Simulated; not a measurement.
## Finding the fault: 2H-TaSe2 hexagonal flake, bare edges (36 atoms)

Program: an electronic-structure code. The cell: 24 Se and 12 Ta.

File input.yaml:

```yaml
crystal:
  lattice:
    - [19.90156, 0.0, 0.0]
    - [0.0, 20.29, 0.0]
    - [0.0, 0.0, 13.34]
  atoms:
    - { symbol: Se, position: [0.44921, 0.247, 0.62425] }
    - { symbol: Se, position: [0.44864, 0.24616, 0.37535] }
    - { symbol: Ta, position: [0.25365, 0.41574, 0.4986] }
    - { symbol: Se, position: [0.29958, 0.33067, 0.62559] }
    - { symbol: Se, position: [0.30024, 0.33144, 0.37237] }
    - { symbol: Ta, position: [0.40104, 0.33148, 0.49912] }
    - { symbol: Se, position: [0.44967, 0.416, 0.62611] }
    - { symbol: Se, position: [0.44959, 0.41448, 0.37714] }
    - { symbol: Ta, position: [0.25043, 0.58388, 0.49986] }
    - { symbol: Se, position: [0.30106, 0.50087, 0.6229] }
    - { symbol: Se, position: [0.29942, 0.50132, 0.37484] }
    - { symbol: Ta, position: [0.4005, 0.50038, 0.4994] }
    - { symbol: Se, position: [0.45063, 0.58309, 0.62607] }
    - { symbol: Se, position: [0.45098, 0.58409, 0.37512] }
    - { symbol: Se, position: [0.30051, 0.66853, 0.62403] }
    - { symbol: Se, position: [0.30074, 0.66757, 0.37441] }
    - { symbol: Ta, position: [0.40071, 0.66821, 0.5014] }
    - { symbol: Se, position: [0.4507, 0.75347, 0.62386] }
    [... 12 atom lines left out ...]
    - { symbol: Se, position: [0.74843, 0.58383, 0.62461] }
    - { symbol: Se, position: [0.75153, 0.58652, 0.37352] }
    - { symbol: Ta, position: [0.5493, 0.75179, 0.49854] }
    - { symbol: Se, position: [0.59996, 0.6674, 0.625] }
    - { symbol: Se, position: [0.60014, 0.67017, 0.37453] }
    - { symbol: Ta, position: [0.70172, 0.66925, 0.49851] }
kpoints:
  mp_grid: { grid: [1, 1, 1] }
hamiltonian:
  xc: pbe
  pseudopotentials: { kind: paw, core: large }
scf:
  occupations: { method: gaussian, width: 0.05 }
  mixing: { algorithm: broyden, beta: 1.5, ndim: 1, preconditioner: none }
  max_iter: 50
output:
  forces: true
```

Run with:

```bash
> dft run input.yaml --threads 8 --pin off --max-ram 15872MiB --backend cpu --events-out ev --progress --plain --runs-dir out
```

Log:

```text
Error: invalid value for `scf.mixing.beta`: must be finite and in (0, 1]; got 1.5
```

Wall time 0.01 s (8 threads of Arm Neoverse V1, shared host); peak memory 0.37 GiB.

Q: Name the fault and the fix.

Mixing far too strong: scf.mixing.

The fix is to take out scf.mixing.

The program refused it before any cycle.

[Logs are printed without paths, hosts, clocks, repeated set-up lines and the standing remarks that a program may print on its own settings, such as how far it seeks lower states.]

[Hosts, paths, dates, database ids (printed as entryN), source tags and the programs' standing remarks are cut or masked in the printed files.]
